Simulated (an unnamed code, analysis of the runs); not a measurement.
# Scatterers in a linear Na chain, part 3 of 5

Aim: how strongly do single defects scatter electrons in this chain?

unnamed code; DFT LDA, plane waves, PAW; relaxation of a chain's period (the session's first sound run).

So far. Step 3 (The wire at its relaxed period): At the computed energy nearest the Fermi level there are 1 channel a spin, and the thermal average gives 1.000 G₀. Step 4 (Relaxing the junction, 14 atoms, spin none): The largest force component on a free atom ends at 0.020 eV/Å, under the limit of 0.03. The first H ends nearest to H at 0.79 Å. 1 atom of the wire itself, hydrogen apart, moved by over 0.45 Å, up to 0.48 Å.

## (5) The open system, 14 atoms, spin none

This step: DFT LDA, plane waves, PAW; transmission of a junction in a chain (unnamed code).

The cell is now read as a scatterer between two semi-infinite leads, named by two sites one period apart. The scattering states in its self-consistent potential are matched to the leads' states at each energy. One point across is taken, as for a wire in vacuum.

The input, input.yaml:

```yaml
crystal:
  lattice:
    - [7.5, 0.0, 0.0]
    - [0.0, 7.5, 0.0]
    - [0.0, 0.0, 40.6222367835]
  atoms:
    - { symbol: Na, position: [0.5, 0.5, 0.0] }
    - { symbol: Na, position: [0.5, 0.5, 0.080245123] }
    - { symbol: Na, position: [0.5, 0.5, 0.160490247] }
    - { symbol: Na, position: [0.5, 0.5, 0.24073537] }
    - { symbol: Na, position: [0.5, 0.5, 0.3165827466] }
    - { symbol: Na, position: [0.5, 0.5, 0.3952566986] }
    - { symbol: Na, position: [0.5, 0.5, 0.4697118293] }
    - { symbol: Na, position: [0.5, 0.5, 0.606274862] }
    - { symbol: Na, position: [0.5, 0.5, 0.6807196799] }
    - { symbol: Na, position: [0.5, 0.5, 0.75926463] }
    - { symbol: Na, position: [0.5, 0.5, 0.839509753] }
    - { symbol: Na, position: [0.5, 0.5, 0.919754877] }
    - { symbol: H, position: [0.5, 0.5, 0.5280806658] }
    - { symbol: H, position: [0.5, 0.5, 0.5474980491] }
kpoints:
  mp_grid: { grid: [1, 1, 3] }
scf:
  occupations: { method: fermi_dirac, width: 0.05 }
hamiltonian:
  xc: lda
output:
  transmission:
    e_range: [-2, 2]
    de: 0.035
    kmesh: [1, 1]
    reduced_basis: true
    leads: [[11, 0]]
  dos: { projected: true, e_range: [-4, 3] }
  write_potential: true
  write_density: true
  volumetric_format: npy
```

Started as:

```console
$ dft run input.yaml --threads 4 --pin off --max-ram 8192MiB --backend cpu --events-out ev --progress --plain --runs-dir out
```

Numbers of over 12 decimals in the logs are rounded to 6 here.

The program printed:

```text
[...]
Crystal: 14 atoms, lattice volume = 2285.001 Å³
Basis set: ecut = 420 eV, 44703 PW (Γ)
Bands: 69, of which v1, the nominal top of the filled ones, is band 55 counted from 1 (54 counted from 0)
Symmetry: 8 space group operations
[...]
k-points: 2 of 3 (time reversal used)
[...]
SCF iter   1: F=—  HF=-17623.454231 eV  |F-HF|=—  |Δ(HF+E_count)|=         —  Δρ=3.14e-3  dr2=6.64e-1  ethr=1.77e-3  ⟨swp⟩=9.5  Hψ=620  notcnv=0
[...]
SCF iter   8: F=-17623.340724 eV  HF=-17623.340724 eV  |F-HF|=8.69e-9  |Δ(HF+E_count)|=   1.09e-8  Δρ=4.50e-7  dr2=1.73e-8  ethr=9.09e-11  ⟨swp⟩=61.5  Hψ=916  notcnv=0
SCF 1 converged in 8 iterations: F = -17623.340724 eV  dr2 = 1.73e-8
[...]
transmission: 51 of 306 steps passed
transmission: 102 of 306 steps passed
[...]
transmission: 306 of 306 steps passed
SCF converged after 8 iterations
Free energy (F): -17623.340724 eV
[...]
Internal energy: -17623.292623 eV  (E = F + TS)
E sigma→0 (E₀):  -17623.316674 eV
Entropy (-TS):   -0.048102 eV (-3.436 meV/atom)
Fermi energy:    -2.273276 eV
[...]
--- Band table (eV) ---
  k-point 0: bands = [... 51 lower, -3.0085, -2.8888, -2.6290, -2.4565, -2.0767, -1.8511, -1.3360, -1.0988, ... 10 higher]
  k-point 1: bands = [... 51 lower, -3.0320, -2.8533, -2.6806, -2.3896, -2.1590, -1.7571, -1.4511, -0.9692, ... 10 higher]
--- Transmission ---
  basis      : 497 plane waves across, 51 finite elements along
  points     : 1, standing for a mesh of 1 x 1
[...]
crystal 0  : Na1, at the sites [11, 0], period 3.2597 Å, over 22.82 Å; its Hamiltonian steps by up to 4.0 meV
[...]
filled         : 3.7 meV over the level at which it is neutral
    channels       : 1.000000e0 a spin
[...]
junction   : crystal 0 to crystal 0, 1.63 to 38.99 Å
    transmission   : 3.069046e-1 a spin
    error estimate : 1.556729e-4 a spin from the reduction of the transverse basis, at the most 7.556022e-4 at -0.880000 eV
    conductance    : 4.1873e13 S/m² at 300 K (4.1848e13 on every other energy)
    error estimate : 0.1 % from the energy spacing and 0.0 % from band edges of the leads and from resonances (wavevectors taken as independent; lower de), 0.0 % from the reduction of the transverse basis, 0.3 % from the steps of its leads' Hamiltonians or their offsets (lay more layers), 0.0 % from the distance to neutral
    resistance     : 1.6622e-2 Ω µm² beyond half of each lead's own
```

Elapsed: 26 s, on 4 threads of Intel Xeon Platinum 8259CL at 2.50GHz (Skylake/Cascade Lake), shared host; peak memory 1.7 GiB; 90 s of CPU time.

Numbers from this step:

* energy at zero smearing: -17623.3167 eV
* transmission at the energy nearest the Fermi level, one spin: 0.3069
* step of the lead's Hamiltonian: 4 meV
* conductance of the junction: 0.3040 G₀

Transmission, one spin against energy, zero at the Fermi level:

```
energy (eV)  transmission, one spin
     -2.000                       0
     -1.790                       0
     -1.615                       0
     -1.405                       0
     -1.195                       0
     -0.985                       0
     -0.880                   0.170
     -0.810                   0.111
     -0.600                   0.176
     -0.390                   0.198
     -0.215                   0.245
     -0.005                   0.307
      0.205                   0.275
      0.415                   0.264
      0.590                   0.295
      0.800                   0.340
      1.010                   0.361
      1.185                   0.376
      1.395                   0.411
      1.605                   0.449
      1.815                   0.462
```

Open channels of the lead, one spin against energy, zero at the Fermi level:

```
energy (eV)  open channels of the lead, one spin
      -2.00                                    0
      -1.90                                    0
      -1.79                                    0
      -1.69                                    0
      -1.58                                    0
      -1.48                                    0
      -1.37                                    0
      -1.23                                    0
      -1.12                                    0
      -1.02                                    0
      -0.92                                    0
      -0.81                                    1
      -0.70                                    1
      -0.60                                    1
      -0.49                                    1
      -0.39                                    1
      -0.28                                    1
      -0.18                                    1
      -0.07                                    1
      -0.01                                    1
       0.07                                    1
       0.17                                    1
       0.28                                    1
       0.38                                    1
       0.48                                    1
       0.59                                    1
       0.69                                    1
       0.80                                    1
       0.91                                    1
       1.01                                    1
       1.11                                    1
       1.22                                    1
       1.36                                    1
       1.47                                    1
       1.57                                    1
       1.68                                    1
       1.78                                    1
       1.89                                    1
       1.99                                    1
```

Projected DOS an atom over height of the atomic layer and energy from the Fermi level. Layers: Na Na Na Na Na Na Na H H Na Na Na Na Na (hydrogen named only where alone); broadened by a Gaussian of 0.15 eV, since few k-points sample the long cell.

Ten even steps from '0' (0.00 states/eV) to '9' (1.52 states/eV), each cell a mean:
```
22102310013201
22211320013112
11420330023024
22141230032142
33132140041241
32415040050514
33425150061524
55463460063364
77764860068467
77779940049977
22233210002222
00000000000000
00000000000000
00000000000000
00000000000000
00000000000000
00000000000000
00000000000000
00000000000000
00000000000000
00000000000000
00000000000000
```
Columns: height of the atomic layer (Å) from 0 to 37.4 (not evenly spaced); rows upwards: energy from the Fermi level (eV) from -3.98 to 1.47.

By hand: the program gives 4.1873 × 10^13 S/m² over the cell's cross-section of 56.25 Å² = 5.625 × 10^-19 m², so one cell conducts 2.355 × 10^-5 S. Divided by G0 = 2e²/h = 7.748 × 10^-5 S this is 0.304 G0, a resistance of 42.5 kΩ.

The conductance is 0.304 G₀, with 1 channel a spin open in the lead. The lead's Hamiltonian steps by 4.0 meV, which the program lets pass, though it counts in the error estimate.

## (6) Conductance and thermopower from T(E), 14 atoms

This step: Landauer integrals over the computed T(E), interpolated linearly between its energies (analysis of the runs above).

Conductance and thermopower are moments of T(E) over the thermal window; sliding the window along E stands for a gate that leaves T(E) rigid.

Numbers from this step:

| Property | Result |
| --- | --- |
| conductance at 300 K, interpolated from T(E) | 0.3037 G₀ |
| thermopower at 300 K | -0.7325 μV/K |
| Lorenz number over L0 | 0.9711 |

T(E) held rigid; rough near sharp steps of T(E). The conductance at 300 K by shift of the leads' level:

```
shift of the leads' level (eV)  conductance at 300 K (G₀)
                         -1.00                    0.00315
                         -0.90                     0.0715
                         -0.80                      0.117
                         -0.75                      0.120
                         -0.65                      0.154
                         -0.55                      0.186
                         -0.45                      0.196
                         -0.35                      0.206
                         -0.25                      0.232
                         -0.20                      0.251
                         -0.10                      0.287
                          0.00                      0.304
                          0.10                      0.295
                          0.20                      0.277
                          0.30                      0.264
                          0.35                      0.262
                          0.45                      0.269
                          0.55                      0.287
                          0.65                      0.310
                          0.75                      0.331
                          0.85                      0.347
                          0.90                      0.352
                          1.00                      0.360
                          1.10                      0.368
                          1.20                      0.379
                          1.30                      0.394
                          1.40                      0.412
                          1.45                      0.422
                          1.55                      0.440
                          1.65                      0.454
```

T(E) held rigid; rough near sharp steps of T(E). Thermopower at 300 K against shift of the leads' level:

```
shift of the leads' level (eV)  thermopower at 300 K (μV/K)
                         -1.00                         -406
                         -0.85                        -24.5
                         -0.75                        -11.5
                         -0.60                        -13.7
                         -0.50                        -3.79
                         -0.35                        -6.25
                         -0.25                        -10.9
                         -0.10                        -7.22
                          0.00                       -0.733
                          0.15                         4.75
                          0.25                         3.51
                          0.40                        -1.87
                          0.50                        -4.70
                          0.65                        -5.42
                          0.75                        -4.15
                          0.90                        -2.06
                          1.00                        -1.51
                          1.15                        -2.08
                          1.25                        -2.86
                          1.40                        -3.47
                          1.50                        -3.09
                          1.65                        -1.59
```

The two levels move by half the bias each and T(E) is held rigid. Table of current from the zero-bias T(E) by bias:

```
bias (V)  current from the zero-bias T(E) (μA)
   0.000                                     0
   0.100                                  2.34
   0.200                                  4.64
   0.300                                  6.85
   0.400                                  8.95
   0.500                                  10.9
   0.600                                  12.8
   0.700                                  14.7
   0.800                                  16.5
   0.900                                  18.3
   1.000                                  20.1
   1.100                                  21.9
   1.200                                  23.7
   1.300                                  25.6
   1.400                                  27.3
   1.500                                  29.1
   1.600                                  30.8
   1.700                                  32.6
   1.800                                  34.4
   1.900                                  35.9
   2.000                                  37.3
```

By hand, Mott's formula: S = −(π²k²T/3e) d ln T/dE, and π²k²T/3e = 7.33 μV/K × eV at 300 K. The computed T is 0.297 at -0.075 eV and 0.303 at +0.065 eV, so d ln T/dE ≈ 0.128 per eV and S ≈ -0.935 μV/K, against -0.733 from the integrals.

The thermopower is -0.733 μV/K. The Lorenz ratio is 0.97, where the Wiedemann-Franz law gives 1. Moving the level by up to 0.1 eV either way gives -7.2 to 3.9 μV/K.

(Part 3 of 5 ends here.)

[Logs are printed without paths, hosts, clocks, repeated set-up lines and the standing remarks that a program may print on its own settings, such as how far it seeks lower states.]

[Hosts, paths, dates, database ids (printed as entryN), source tags and the programs' standing remarks are cut or masked in the printed files.]
